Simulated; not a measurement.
# Cs on Al(110), longbridge start, 2x2 cell: work function, bands and core levels, part 3 of 5

Wanted: core-level shifts and unfolded surface bands for Cs on Al(110), longbridge start, 2x2 cell. Spin–orbit coupling is left out of the bands throughout.

DFT, PBE, plane-wave PAW, default files, scalar-relativistic.

So far, work function, upper face (eV): step 2 (the clean face) 3.95; step 3 (relaxation) 1.35.

### 4. Layer-resolved bands, DOS and potential

The main run: bands along the zone's path, each state's share in the top and middle regions, the DOS and the planar potential. The cell holds 4 small cells, so the bands are unfolded.

input.yaml reads:

```yaml
crystal:
  lattice:
    - [8.08, 0.0, 0.0]
    - [0.0, 5.713422792, 0.0]
    - [0.0, 0.0, 23.213422792]
  atoms:
    - { symbol: Cs, position: [0.2500158643, 0.0, 0.6820843872] }
    - { symbol: Al, position: [-0.0144766699, 0.0, 0.5633979725] }
    - { symbol: Al, position: [0.5144776356, 0.0, 0.5633959203] }
    - { symbol: Al, position: [0.0013359733, 0.5, 0.5689126824] }
    - { symbol: Al, position: [0.498663954, 0.5, 0.5689125709] }
    - { symbol: Al, position: [0.249999477, 0.2493859677, 0.5095997289] }
    - { symbol: Al, position: [0.7500008605, 0.2568732713, 0.5069507808] }
    - { symbol: Al, position: [0.249999477, 0.7506140323, 0.5095997289] }
    - { symbol: Al, position: [0.7500008605, 0.7431267287, 0.5069507808] }
    - { symbol: Al, position: [0.0, 0.0, 0.446151845] }
    - { symbol: Al, position: [0.5, 0.0, 0.446151845] }
    - { symbol: Al, position: [0.0, 0.5, 0.446151845] }
    - { symbol: Al, position: [0.5, 0.5, 0.446151845] }
    - { symbol: Al, position: [0.25, 0.25, 0.384620389] }
    - { symbol: Al, position: [0.75, 0.25, 0.384620389] }
    - { symbol: Al, position: [0.25, 0.75, 0.384620389] }
    - { symbol: Al, position: [0.75, 0.75, 0.384620389] }
    - { symbol: Al, position: [0.0, 0.0, 0.323088933] }
    - { symbol: Al, position: [0.5, 0.0, 0.323088933] }
    - { symbol: Al, position: [0.0, 0.5, 0.323088933] }
    - { symbol: Al, position: [0.5, 0.5, 0.323088933] }
kpoints:
  mp_grid: { grid: [6, 8, 1] }
scf:
  occupations: { method: fermi_dirac, width: 0.05 }
  n_extra_bands: 28
hamiltonian:
  xc: pbe
  pseudopotentials: { kind: paw }
output:
  forces: true
  write_potential: true
  volumetric_format: []
  efg: { contact_densities: true }
  dos:
    projected:
      site_lists:
        adsorbate: [0]
        layer_1: [1, 2, 3, 4]
        layer_2: [5, 6, 7, 8]
        layer_3: [9, 10, 11, 12]
        other_layers: [13, 14, 15, 16, 17, 18, 19, 20]
    de: 0.05
    e_range: [-30, 12]
    method: { smearing: { sigma: 0.15, scheme: gaussian } }
  eigenstates:
    kpoints:
      - [0.0, 0.0, 0.0]
      - [-0.125, 0.0, 0.0]
      - [-0.25, 0.0, 0.0]
      - [-0.375, 0.0, 0.0]
      - [0.5, 0.0, 0.0]
      - [0.375, 0.0, 0.0]
      # [... 9 more points ...]
      - [0.0, -0.2, 0.0]
      - [0.0, -0.1, 0.0]
    e_range: [-8.0, 4.0]
    unfold:
      supercell_matrix: [[2, 0, 0], [0, 2, 0], [0, 0, 1]]
      layers:
        axis: 3
        edges: [0.150775, 0.430768, 0.430868, 0.568828, 0.568928, 0.854397]
efield:
  axis: 3
  dipole_correction: true
```

Launch:

```bash
dft run input.yaml --threads 4 --pin off --max-ram 12288MiB --backend cpu --events-out ev --progress --plain --runs-dir out
```

Numbers of over 12 decimals in the logs are rounded to 6 here.

What it wrote:

```text
Warning: at least one further symmetry operation maps every atom of the structure, as the run holds it, onto an atom to within 3.01e-5 (fractional), and is not used: no operation is sought that the atoms, as the run holds them, miss by more than 2.00e-5, twice crystal.symmetry.tolerance (1.0e-5). The run uses 2 unitary operations. The run imposes no operation that its atoms and lattice do not hold. Figures that only  [...]
[...]
Cs: output.efg is read without spin–orbit coupling, which moves field gradients at and beside such atoms by some per cent and up to a factor of two; PAW files take it under magnetization.noncollinear and magnetization.spin_orbit
[...]
Crystal: 21 atoms, lattice volume = 1071.635 Å³
Basis set: ecut = 420 eV, 20969 PW (Γ), exchange–correlation on 120×80×320 points (8 copies of the dense FFT grid, shifted against one another)
Bands: 63, of which v1, the nominal top of the filled ones, is band 35 counted from 1 (34 counted from 0)
Symmetry: 2 space group operations
[...]
k-points: 20 of 48 (time reversal used)
[...]
SCF iter   1: F=—  HF=-16416.009932 eV  |F-HF|=—  |Δ(HF+E_count)|=         —  Δρ=1.23e-3  dr2=6.29e-2  ethr=1.77e-3  p=0.698 e·Å  D=1.18e-1 V/Å  ΔV_dip=-2.74 eV  dr2_dipole=2.74e-2  V_vac-E_F(+/−)=1.22/3.96 eV  ⟨swp⟩=15.1  Hψ=11141  notcnv=0  defer=122
[...]
SCF iter   8: F=-16416.018335 eV  HF=-16416.018335 eV  |F-HF|=2.78e-9  |Δ(HF+E_count)|=   7.73e-8  Δρ=6.19e-7  dr2=1.46e-8  ethr=1.45e-10  p=0.649 e·Å  D=1.10e-1 V/Å  ΔV_dip=-2.54 eV  dr2_dipole=3.48e-9  V_vac-E_F(+/−)=1.37/3.91 eV  ⟨swp⟩=34.5  Hψ=13858  notcnv=0
[...]
SCF 1 converged in 8 iterations: F = -16416.018335 eV  dr2 = 1.46e-8
[...]
efield: sawtooth ramp at fractional position 0.9526 (kept from the solve that this one continues, or follows in the run), width 0.1000; the density the first Hamiltonian is built on has a dipole p = 0.649 e·Å; the dipole correction subtracts the counter field D = 1.10e-1 V/Å, which shifts the + side's vacuum level by -2.54 eV against the − side's; the planar-averaged density in the ramp window peaks in size at 1.3e-5 e/Å³
[...]
SCF converged after 8 iterations
Free energy (F): -16416.018335 eV
[...]
Internal energy: -16415.926835 eV  (E = F + TS)
E sigma→0 (E₀):  -16415.972585 eV
Entropy (-TS):   -0.091500 eV (-4.357 meV/atom)
Fermi energy:    1.090195 eV
Dipole field:    D = 0.109596 V/Å  (p = 0.649050 e·Å, saw-weighted, corrected)
Work function:   Φ+ = 1.3687 eV   Φ− = 3.9131 eV
[...]
--- Forces (eV/Å), atoms counted from 1 ---
  atom   1  Cs    -0.00008212     0.00000000    -0.00571921
  atom   2  Al    -0.02183390     0.00000000    -0.10261156
  atom   3  Al     0.02186082     0.00000000    -0.10258470
  atom   4  Al     0.02638716     0.00000000    -0.07399396
  atom   5  Al    -0.02637691     0.00000000    -0.07399789
  atom   6  Al     0.00000983     0.00483219    -0.01945417
  atom   7  Al     0.00000311    -0.00351032    -0.02148571
  atom   8  Al     0.00000983    -0.00483219    -0.01945417
  atom   9  Al     0.00000311     0.00351032    -0.02148571
  atom  10  Al     0.01127158     0.00000000    -0.22460759
  atom  11  Al    -0.01126502     0.00000000    -0.22470104
  atom  12  Al     0.10917384     0.00000000    -0.00023697
  atom  13  Al    -0.10916714     0.00000000    -0.00021554
  atom  14  Al    -0.00000287    -0.00850249    -0.05448876
  atom  15  Al     0.00000422    -0.04740854    -0.12346769
  atom  16  Al    -0.00000287     0.00850249    -0.05448876
  atom  17  Al     0.00000422     0.04740854    -0.12346769
  atom  18  Al    -0.01333124     0.00000000     0.30786904
  atom  19  Al     0.01333080     0.00000000     0.30786913
  atom  20  Al     0.01914917     0.00000000     0.31533120
  atom  21  Al    -0.01914581     0.00000000     0.31534756
  max |Σ_I F_I| component: 4.42e-5 eV/Å
--- PAW observables at the nuclei: V_zz in 10²¹ V/m², potentials from the cell's mean, atoms counted from 1 ---
  atom   1  Cs V_zz =    +1.615568   η = 0.2225   by run symmetry: allowed
            electrostatic potential = -9365.928681 V   contact ρ = 1900616.679898 e/Å³
  atom   2  Al V_zz =    +1.039542   η = 0.1770   by run symmetry: allowed
            electrostatic potential = -1221.611998 V   contact ρ = 10089.781163 e/Å³
  atom   3  Al V_zz =    +1.039445   η = 0.1769   by run symmetry: allowed
            electrostatic potential = -1221.612084 V   contact ρ = 10089.781115 e/Å³
  atom   4  Al V_zz =    -1.000830   η = 0.6128   by run symmetry: allowed
            electrostatic potential = -1221.335973 V   contact ρ = 10090.007489 e/Å³
  atom   5  Al V_zz =    -1.000787   η = 0.6128   by run symmetry: allowed
            electrostatic potential = -1221.335986 V   contact ρ = 10090.007460 e/Å³
  atom   6  Al V_zz =    -0.593270   η = 0.8219   by run symmetry: allowed
            electrostatic potential = -1221.382738 V   contact ρ = 10087.330006 e/Å³
  atom   7  Al V_zz =    -0.590131   η = 0.7498   by run symmetry: allowed
            electrostatic potential = -1221.544604 V   contact ρ = 10087.053078 e/Å³
  atom   8  Al V_zz =    -0.593270   η = 0.8219   by run symmetry: allowed
            electrostatic potential = -1221.382738 V   contact ρ = 10087.330006 e/Å³
  atom   9  Al V_zz =    -0.590131   η = 0.7498   by run symmetry: allowed
            electrostatic potential = -1221.544604 V   contact ρ = 10087.053078 e/Å³
  atom  10  Al V_zz =    -0.810593   η = 0.0397   by run symmetry: allowed
            electrostatic potential = -1221.461300 V   contact ρ = 10086.595630 e/Å³
  atom  11  Al V_zz =    -0.810734   η = 0.0398   by run symmetry: allowed
            electrostatic potential = -1221.461319 V   contact ρ = 10086.595648 e/Å³
  atom  12  Al V_zz =    -0.439385   η = 0.2844   by run symmetry: allowed
            electrostatic potential = -1221.410183 V   contact ρ = 10086.676558 e/Å³
  atom  13  Al V_zz =    -0.439399   η = 0.2844   by run symmetry: allowed
            electrostatic potential = -1221.410172 V   contact ρ = 10086.676561 e/Å³
  atom  14  Al V_zz =    +0.681659   η = 0.9461   by run symmetry: allowed
            electrostatic potential = -1221.385098 V   contact ρ = 10087.272852 e/Å³
  atom  15  Al V_zz =    -0.522934   η = 0.8983   by run symmetry: allowed
            electrostatic potential = -1221.402432 V   contact ρ = 10087.164928 e/Å³
  atom  16  Al V_zz =    +0.681659   η = 0.9461   by run symmetry: allowed
            electrostatic potential = -1221.385098 V   contact ρ = 10087.272852 e/Å³
  atom  17  Al V_zz =    -0.522934   η = 0.8983   by run symmetry: allowed
            electrostatic potential = -1221.402432 V   contact ρ = 10087.164928 e/Å³
  atom  18  Al V_zz =    -1.628721   η = 0.6976   by run symmetry: allowed
            electrostatic potential = -1221.267311 V   contact ρ = 10090.647688 e/Å³
  atom  19  Al V_zz =    -1.628738   η = 0.6976   by run symmetry: allowed
            electrostatic potential = -1221.267309 V   contact ρ = 10090.647694 e/Å³
  atom  20  Al V_zz =    -1.722457   η = 0.6600   by run symmetry: allowed
            electrostatic potential = -1221.261395 V   contact ρ = 10090.761146 e/Å³
  atom  21  Al V_zz =    -1.722503   η = 0.6600   by run symmetry: allowed
            electrostatic potential = -1221.261383 V   contact ρ = 10090.761158 e/Å³
--- Band table (eV; the first three rows and the last of 20) ---
  k-point 0: bands = [... 31 lower, 0.1221, 0.2470, 0.2845, 0.8841, 1.2846, 1.3872, 1.5252, 1.6632, ... 24 higher]
  k-point 1: bands = [... 31 lower, 0.3020, 0.3116, 0.4200, 0.7627, 0.8431, 1.0017, 1.5897, 1.7123, ... 24 higher]
  k-point 2: bands = [... 31 lower, 0.4083, 0.5039, 0.6345, 0.9872, 1.1667, 1.3988, 1.4564, 1.5704, ... 24 higher]
  k-point 19: bands = [... 31 lower, 0.4670, 0.8395, 0.9406, 0.9527, 0.9642, 1.9562, 1.9781, 2.1201, ... 24 higher]
```

The job ended after 50 s (4 threads of Intel Xeon 6975P-C (Granite Rapids), shared host; peak memory 2.8 GiB; 3.2 min of CPU time).

This step gave:

| Quantity | Value |
| --- | --- |
| free energy | -16416.0183 eV |
| energy at zero smearing | -16415.9726 eV |
| smearing term TS | 0.09150 eV |
| Fermi energy | 1.090 eV |
| share of occupied states in no projected shell | 0.0146 of the occupied states in the window |
| DOS at the Fermi level | 11.05 states/eV/cell |
| work function, upper face | 1.368 eV |
| work function, lower face | 3.913 eV |

A(k,E), total over k along the path and E. Zero: Fermi level.

Values in eV⁻¹, 12 rows by 16 columns, each cell a mean:
```
1.87 2.00 2.14 1.57 1.67 2.42 1.94 2.86 2.25 1.82 0.55 1.13 1.90 2.02 2.16 1.88
0.94 1.06 1.99 1.78 2.35 2.17 2.03 2.43 1.55 1.55 2.47 1.43 1.56 1.74 0.57 0.76
0.82 1.25 1.68 2.02 1.91 2.14 2.64 0.97 2.20 2.14 1.62 2.14 1.33 1.97 1.22 0.98
1.39 1.21 1.04 1.08 0.63 2.18 1.42 1.36 1.39 1.55 0.99 1.24 1.55 1.00 0.89 1.17
0.12 0.14 0.86 2.42 2.84 1.55 1.30 0.88 0.21 1.81 2.46 1.77 2.14 0.85 0.13 0.14
0.54 0.64 0.64 0.49 0.65 0.99 1.36 0.42 1.56 1.78 1.61 1.10 1.81 0.70 0.98 0.81
0.78 1.39 0.74 0.98 0.76 0.93 0.54 0.95 0.48 0.20 1.75 2.64 0.99 0.99 0.63 0.34
0.85 0.32 1.38 1.05 0.87 0.17 0.43 0.90 0.31 1.11 1.80 2.28 0.83 0.71 0.82 1.01
0.88 0.60 0.55 0.07 0.06 0.09 0.86 0.84 1.82 1.04 1.17 1.73 1.39 0.52 0.77 1.01
0.50 1.41 0.42 0.07 0.22 0.87 0.14 0.96 0.44 1.63 1.02 0.16 1.06 1.29 0.56 0.13
0.86 0.65 0.84 0.96 0.84 0.14 0.47 0.81 1.71 0.49 0.06 0.04 0.91 0.97 1.38 1.21
1.26 0.55 0.03 0.04 0.03 0.19 0.58 0.62 0.06 0.03 0.02 0.02 0.07 1.40 0.67 0.83
```
Columns: k along the path (Å⁻¹) from 0 to 3.75 (not evenly spaced); rows upwards: E (eV) from -7.7 to 3.18.

A(k,E), top over k along the path and E. Zero: Fermi level.

Values in eV⁻¹, 12 rows by 16 columns, each cell a mean:
```
0.99 0.63 0.58 0.48 0.48 0.64 0.64 0.68 0.44 0.55 0.26 0.51 0.78 0.81 1.13 1.18
0.69 0.61 0.55 0.49 0.58 0.62 0.74 0.49 0.28 0.39 0.67 0.44 0.46 0.41 0.37 0.55
0.29 0.59 0.66 0.57 0.69 0.63 0.42 0.17 0.38 0.46 0.44 0.49 0.33 0.41 0.37 0.31
0.42 0.40 0.40 0.48 0.25 0.30 0.20 0.31 0.33 0.22 0.21 0.33 0.29 0.09 0.25 0.34
0.04 0.05 0.25 0.41 0.43 0.19 0.17 0.24 0.05 0.21 0.37 0.27 0.22 0.25 0.05 0.05
0.16 0.13 0.10 0.07 0.05 0.05 0.21 0.09 0.32 0.26 0.13 0.11 0.20 0.14 0.29 0.24
0.19 0.33 0.12 0.05 0.08 0.26 0.06 0.13 0.08 0.03 0.10 0.18 0.13 0.17 0.10 0.09
0.13 0.05 0.25 0.29 0.26 0.05 0.05 0.12 0.04 0.11 0.13 0.09 0.06 0.15 0.14 0.14
0.18 0.07 0.03 0.02 0.01 0.02 0.14 0.05 0.15 0.07 0.03 0.05 0.11 0.04 0.17 0.22
0.06 0.18 0.05 0.01 0.04 0.16 0.02 0.05 0.02 0.04 0.03 0.01 0.04 0.11 0.04 0.02
0.06 0.05 0.15 0.17 0.15 0.03 0.04 0.04 0.04 0.02 0.01 0.01 0.03 0.05 0.12 0.08
0.09 0.03 0.01 0.01 0.01 0.02 0.04 0.02 0.00 0.00 0.00 0.00 0.00 0.04 0.03 0.08
```
Columns: k along the path (Å⁻¹) from 0 to 3.75 (not evenly spaced); rows upwards: E (eV) from -7.7 to 3.18.

A(k,E), middle over k along the path and E. Zero: Fermi level.

Ten even steps from '0' (0.01 eV⁻¹) to '9' (2.98 eV⁻¹), each cell a mean:
```
0110310000111222115302000001110010000
0000002000002220180220300010302150000
0000030011251120513021141000021100000
0000110322112003214421113102103400000
0001002201222115031413101321021411000
1110003011001351100061200031122010111
1111110000003410300011220112204000111
0000000311354013100006023000221000000
0000011166410331010000522423350100000
0000100200001300001111322021030010000
0001002000131041001122250201702000110
0021000033100100201100013161110200000
0010110300011002010000005518001022000
2100011111100000220000122533200100222
0000202000000001101122220090110011000
1001020000000010102222001612011001111
0121010000000110020000026004011100000
0022300000001000030001540000502120000
0200221001110000205565100000040212210
2003000111000001001100000000023012112
2120000000000000030000000000003300122
0220000000000110200000000000000340000
```
Columns: k along the path (Å⁻¹) from 0 to 3.75 (not evenly spaced); rows upwards: E (eV) from -7.7 to 3.18.

A(k,E), bottom over k along the path and E. Zero: Fermi level.

Values in eV⁻¹, 12 rows by 16 columns, each cell a mean:
```
0.48 0.54 0.64 0.41 0.44 0.69 0.68 1.10 1.00 0.72 0.17 0.39 0.65 0.68 0.51 0.38
0.12 0.18 0.61 0.54 0.78 0.79 0.67 0.99 0.64 0.68 1.08 0.64 0.68 0.71 0.10 0.12
0.33 0.39 0.46 0.73 0.61 0.77 1.16 0.38 0.93 1.03 0.72 0.94 0.61 0.84 0.52 0.40
0.62 0.49 0.33 0.26 0.19 0.94 0.62 0.61 0.59 0.69 0.43 0.50 0.73 0.39 0.41 0.53
0.05 0.05 0.36 1.06 1.23 0.64 0.54 0.37 0.08 0.72 1.13 0.80 0.94 0.39 0.05 0.06
0.26 0.28 0.30 0.22 0.25 0.38 0.63 0.18 0.67 0.76 0.71 0.55 0.75 0.31 0.47 0.39
0.36 0.65 0.36 0.38 0.30 0.44 0.23 0.45 0.21 0.08 0.77 1.30 0.42 0.42 0.27 0.16
0.37 0.16 0.63 0.50 0.42 0.08 0.17 0.42 0.15 0.56 0.87 0.93 0.41 0.31 0.35 0.44
0.38 0.30 0.22 0.03 0.02 0.04 0.37 0.38 0.94 0.54 0.45 0.67 0.69 0.26 0.34 0.44
0.24 0.63 0.17 0.03 0.09 0.38 0.06 0.43 0.18 0.63 0.39 0.06 0.42 0.66 0.28 0.06
0.44 0.26 0.37 0.42 0.37 0.06 0.24 0.35 0.66 0.19 0.02 0.01 0.35 0.43 0.72 0.61
0.62 0.25 0.01 0.02 0.01 0.09 0.30 0.24 0.02 0.01 0.01 0.01 0.03 0.54 0.29 0.44
```
Columns: k along the path (Å⁻¹) from 0 to 3.75 (not evenly spaced); rows upwards: E (eV) from -7.7 to 3.18.

Peaks of A(k,E) at the labelled points: for each region the eleven nearest the zero at most, each over 6 % of that point's highest, less those above the energy where the solved bands run out; weight and spread sum the levels within three half widths or 0.3 eV, so near peaks share levels. Peaks of the spectral function, the first 40 of 163 rows:

| point | weight on | E (eV) | A (1/eV) | weight near the peak | rms spread of levels (eV) |
| --- | --- | --- | --- | --- | --- |
| X | total | -3.54 | 3.836 | 0.993 | 0.015 |
| X | total | -2.2 | 3.844 | 0.98 | 0.034 |
| X | total | -0.2 | 3.67 | 0.908 | 0 |
| X | total | 0.58 | 3.996 | 1.12 | 0.078 |
| X | total | 1.5 | 0.584 | 0.122 | 0.064 |
| X | total | 1.92 | 2.219 | 0.54 | 0.037 |
| X | total | 2.48 | 3.406 | 1.099 | 0.098 |
| X | total | 2.68 | 1.759 | 1.091 | 0.097 |
| X | total | 3.06 | 2.34 | 1.927 | 0.118 |
| X | total | 3.22 | 3.841 | 2.067 | 0.126 |
| X | top | -4.64 | 0.864 | 0.218 | 0.004 |
| X | top | -3.54 | 0.511 | 0.131 | 0.017 |
| X | top | -2.2 | 1.142 | 0.292 | 0.036 |
| X | top | -0.2 | 1.038 | 0.255 | 0 |
| X | top | 0.58 | 1.07 | 0.316 | 0.088 |
| X | top | 1.5 | 0.479 | 0.108 | 0.055 |
| X | top | 1.92 | 1.528 | 0.372 | 0.037 |
| X | top | 2.48 | 2.967 | 0.914 | 0.089 |
| X | top | 2.68 | 1.165 | 0.907 | 0.088 |
| X | top | 3.22 | 1.638 | 0.771 | 0.126 |
| X | middle | -6.98 | 1.473 | 0.367 | 0 |
| X | middle | -6.34 | 1.615 | 0.436 | 0.031 |
| X | middle | -4.64 | 1.366 | 0.343 | 0.005 |
| X | middle | -3.54 | 1.661 | 0.432 | 0.015 |
| X | middle | -2.2 | 0.844 | 0.214 | 0.034 |
| X | middle | -0.2 | 0.924 | 0.229 | 0 |
| X | middle | 0.58 | 1.136 | 0.311 | 0.072 |
| X | middle | 1.92 | 0.241 | 0.06 | 0.043 |
| X | middle | 2.7 | 0.135 | 0.026 | 0.052 |
| X | middle | 3.06 | 0.371 | 0.349 | 0.122 |
| X | bottom | -6.98 | 2.115 | 0.529 | 0 |
| X | bottom | -6.34 | 1.853 | 0.503 | 0.032 |
| X | bottom | -4.64 | 1.726 | 0.433 | 0.003 |
| X | bottom | -3.52 | 1.661 | 0.429 | 0.014 |
| X | bottom | -2.2 | 1.856 | 0.473 | 0.032 |
| X | bottom | -0.2 | 1.705 | 0.423 | 0 |
| X | bottom | 0.58 | 1.785 | 0.49 | 0.073 |
| X | bottom | 1.92 | 0.419 | 0.102 | 0.032 |
| X | bottom | 2.7 | 0.296 | 0.056 | 0.05 |
| X | bottom | 3.04 | 0.933 | 0.349 | 0.084 |

The DOS has structure finer than the step of the table below, so its rows give means over 1 eV, whole bins alone (the curve runs from -25.5 to 2.98 eV). Peaks (eV: height): total -10.4: 20.3, -0.9: 10.7, 0.8: 14.0, 1.6: 16.4; Al 3p -2.1: 7.76, 0.1: 7.63, 0.7: 8.56, 1.6: 8.99; Al 3s -4.9: 2.85, -3.3: 3.02, 0.1: 3.31, 0.7: 3.10; Cs 5p -10.4: 18.3.

* holds the states left over by the projection beside any projected weight of its own. Table of DOS by E, zero at the Fermi level; means over each step; values in states/eV/cell:

| E (eV) | total | Al 3p | Al 3s | Cs 5p | Cs 6p* | Cs 6s | Cs 5s |
| --- | --- | --- | --- | --- | --- | --- | --- |
| -25 | 0 | 0 | 0 | 0 | 0 | 0 | 0 |
| -24 | 1.48 | 0.0364 | 0.00133 | 8.4e-4 | 0 | 0.00149 | 1.44 |
| -23 | 0.520 | 0.0128 | 4.7e-4 | 3.0e-4 | 0 | 5.3e-4 | 0.506 |
| -22 | 0 | 0 | 0 | 0 | 0 | 0 | 0 |
| -21 | 0 | 0 | 0 | 0 | 0 | 0 | 0 |
| -20 | 0 | 0 | 0 | 0 | 0 | 0 | 0 |
| -19 | 0 | 0 | 0 | 0 | 0 | 0 | 0 |
| -18 | 0 | 0 | 0 | 0 | 0 | 0 | 0 |
| -17 | 0 | 0 | 0 | 0 | 0 | 0 | 0 |
| -16 | 0 | 0 | 0 | 0 | 0 | 0 | 0 |
| -15 | 0 | 0 | 0 | 0 | 0 | 0 | 0 |
| -14 | 0 | 0 | 0 | 0 | 0 | 0 | 0 |
| -13 | 0 | 0 | 0 | 0 | 0 | 0 | 0 |
| -12 | 0 | 0 | 0 | 0 | 0 | 0 | 0 |
| -11 | 2.48 | 0.113 | 0.214 | 2.15 | 8.6e-4 | 0.00190 | 0 |
| -10 | 5.66 | 0.917 | 1.05 | 3.68 | 0.00357 | 0.00833 | 0 |
| -9 | 2.77 | 1.58 | 1.16 | 0.00923 | 0.0129 | 0.00774 | 0 |
| -8 | 4.02 | 2.43 | 1.55 | 0 | 0.0284 | 0.00969 | 0 |
| -7 | 4.08 | 2.62 | 1.43 | 0 | 0.0249 | 0.00342 | 0 |
| -6 | 5.72 | 3.50 | 2.15 | 0 | 0.0511 | 0.0204 | 0 |
| -5 | 6.31 | 3.72 | 2.51 | 0 | 0.0688 | 0.0130 | 0 |
| -4 | 6.02 | 3.75 | 2.18 | 0 | 0.0796 | 0.0124 | 0 |
| -3 | 8.41 | 5.84 | 2.38 | 0 | 0.147 | 0.0437 | 0 |
| -2 | 8.71 | 6.55 | 1.96 | 0 | 0.178 | 0.0209 | 0 |
| -1 | 8.78 | 6.09 | 2.27 | 0 | 0.305 | 0.109 | 0 |
| 0 | 9.67 | 5.99 | 2.75 | 0 | 0.586 | 0.341 | 0 |
| 1 | 13.1 | 7.75 | 2.69 | 0 | 1.82 | 0.838 | 0 |
| 2 | 14.2 | 7.09 | 2.26 | 0 | 4.61 | 0.228 | 0 |

This run's widths, added to any smearing of the DOS itself: Gaussian 0.1 eV, Lorentzian 0.2 eV. The intensity by binding energy, zero at the Fermi level; values in % of the maximum within 13 eV:

| binding energy (eV) | 21.2 eV | 150 eV | 1486.7 eV | 5950 eV | 8047.8 eV |
| --- | --- | --- | --- | --- | --- |
| -1 | 0.0388 | 1.05 | 0.207 | 0.126 | 0.120 |
| 0 | 0.530 | 20.2 | 4.00 | 2.37 | 2.25 |
| 1 | 0.947 | 38.8 | 6.85 | 3.90 | 3.68 |
| 2 | 0.871 | 37.5 | 5.90 | 3.16 | 2.95 |
| 3 | 0.876 | 35.1 | 6.43 | 3.64 | 3.41 |
| 4 | 0.731 | 27.0 | 5.65 | 3.30 | 3.10 |
| 5 | 0.848 | 30.2 | 6.64 | 3.94 | 3.70 |
| 6 | 0.782 | 26.8 | 5.85 | 3.47 | 3.27 |
| 7 | 0.627 | 19.0 | 4.05 | 2.40 | 2.26 |
| 8 | 0.779 | 18.9 | 4.33 | 2.67 | 2.52 |
| 9 | 1.25 | 12.9 | 3.63 | 2.53 | 2.44 |
| 10 | 11.7 | 20.2 | 13.7 | 12.8 | 12.8 |
| 11 | 7.26 | 7.86 | 7.40 | 7.34 | 7.34 |
| 12 | - | 1.01 | 0.808 | 0.787 | 0.786 |
| 13 | - | 0.446 | 0.313 | 0.301 | 0.301 |
| 14 | - | 0.271 | 0.172 | 0.165 | 0.166 |
| 15 | - | 0.192 | 0.113 | 0.109 | 0.111 |
| 16 | - | 0.151 | 0.0837 | 0.0828 | 0.0852 |
| 17 | - | 0.128 | 0.0686 | 0.0706 | 0.0741 |
| 18 | - | 0.119 | 0.0624 | 0.0680 | 0.0731 |
| 19 | - | 0.123 | 0.0643 | 0.0755 | 0.0833 |
| 20 | - | 0.148 | 0.0783 | 0.0995 | 0.113 |
| 21 | - | 0.225 | 0.122 | 0.166 | 0.191 |
| 22 | - | 0.517 | 0.286 | 0.410 | 0.479 |
| 23 | - | 3.96 | 2.22 | 3.27 | 3.84 |
| 24 | - | 8.79 | 4.94 | 7.28 | 8.55 |
| 25 | - | 0.622 | 0.346 | 0.503 | 0.589 |

(Part 3 of 5 ends here.)

[Logs are printed without paths, hosts, clocks, repeated set-up lines and the standing remarks that a program may print on its own settings, such as how far it seeks lower states.]

[Hosts, paths, dates, database ids (printed as entryN), source tags and the programs' standing remarks are cut or masked in the printed files.]

[Maps of the electrostatic potential energy from the program leave out the sawtooth potential of an applied field or a dipole correction, so their vacuum need not be flat; work functions include it.]
